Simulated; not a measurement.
# Calculated records

**Localised basis functions on C(111) slab, H on the bottom face (272 atoms)**

The cell holds 272 atoms: 256 C and 16 H. Its edges and angles: a = 10.089 Å, b = 10.089 Å, c = 28.021 Å, α = 90.0°, β = 90.0°, γ = 120.0°. It derives from C (diamond-structure). diamond-structure C (a = 3.567 A), (111) slab of 16 atomic planes, 4 x 4 surface cells, H on the broken bonds of the bottom face, 12 A of vacuum; displaced by a Gaussian of 0.02 A. Regions: slab, 256 atoms (256 C); hydrogen, 16 atoms (16 H). Vacuum lies along c.

| Property | Result |
| --- | --- |
| method | Kohn-Sham DFT, PBE+D3(BJ), PAW (set soft_2), plane waves (and 3 further levels or steps) |
| program | unnamed code |
| settings of one run | cutoff 420 eV, 2×2×1 k-mesh, Gaussian occupations, smearing width 0.025 eV, threads 8, repeats 1×1×1 |
| cost | 5 runs, 87 min in all on 8 threads of Arm Neoverse N1, shared host (the runs of this entry) |
| notes | The program’s warnings: slots ram shed and xc potential rough in thin density. 23 levels are partly filled, by over 2 % (on the run’s k-points): no clear gap opens at this level. Levels of broken or missing bonds inside a gap of the host would look the same. The geometry was built by rule, was displaced at random and isn’t relaxed at this level: its force components are 1.3 eV/Å r.m.s. Beside vacuum, support functions can miss their usual error bounds without a warning. The main run has no spin polarisation, so any moments at edges, vacancies or dangling bonds can’t form in it. |
| free energy per atom | -237.0027 eV/atom |
| r.m.s. force component | 1.298 eV/Å |
| wall time of the 5 DFT runs | 87 min |

Against plane waves at 420 eV, the forces differ by 1.7 meV/Å (0.13 %) with support functions medium. Differences between support functions and plane waves include what basis error the plane-wave run still has.

[Hosts, paths, dates, database ids (printed as entryN), source tags and the programs' standing remarks are cut or masked in the printed files.]
